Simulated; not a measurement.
## Simulated STM of Rh(100)-(3x1)-Ge surface alloy

The cell holds 12 atoms: 11 Rh and 1 Ge. Cell: a = 8.061 Å, b = 2.687 Å, c = 23.000 Å, α = 90.0°, β = 90.0°, γ = 90.0°. Vacuum lies along c.

```
method                                                                : plane-wave DFT, PBE-D3(BJ), built-in PAW; Tersoff-Hamann images (and 1 further level or step)
program                                                               : unnamed code
settings of one run                                                   : cutoff 420 eV, 8×22×1 k-mesh, Fermi-Dirac occupations, smearing width 0.05 eV, surface Rh(100)-(3x1)-Ge surface alloy, biases (-0.1, -0.5, -1, 0.1, 0.5, 1) V, heights (3.5) Å
cost                                                                  : 4 runs, 7.5 min in all on 4 threads of Arm Neoverse V2, shared host (the runs of this entry)
notes                                                                 : The program’s warnings: xc potential rough in thin density. Windows of 0.1 eV or less hold few states of the mesh, so their images are sensitive to sampling. The in-plane cell was held at the value typed in, not relaxed. Spin-orbit coupling is left out, which matters for the bands of elements this heavy.
work function                                                         : 4.90 eV
filled states, sample bias -0.1 V, setpoint the mean density at 3.5 Å : corrugation 0.29 Å, highest over Rh
filled states, sample bias -0.5 V, setpoint the mean density at 3.5 Å : corrugation 0.47 Å, highest over Rh
filled states, sample bias -1 V, setpoint the mean density at 3.5 Å   : corrugation 0.52 Å, highest over Rh
empty states, sample bias +0.1 V, setpoint the mean density at 3.5 Å  : corrugation 0.29 Å, highest over Rh
empty states, sample bias +0.5 V, setpoint the mean density at 3.5 Å  : corrugation 0.39 Å, highest over Rh
empty states, sample bias +1 V, setpoint the mean density at 3.5 Å    : corrugation 0.43 Å, highest 0.8 Å off the nearest upper atom (Rh)
```

The bright spots lie over Rh in the filled states and over Rh or, by bias and height, over a point to the side of Rh in the empty states, with corrugations from 0.29 to 0.52 Å. Between 3 and 5 Å the density falls as exp(−2κz) with κ from 1.13 to 1.23 Å⁻¹, so the current drops by a factor of 9.6 to 12 per ångström.

[Logs are printed without paths, hosts, clocks, repeated set-up lines and the standing remarks that a program may print on its own settings, such as how far it seeks lower states.]

[Hosts, paths, dates, database ids (printed as entryN), source tags and the programs' standing remarks are cut or masked in the printed files.]
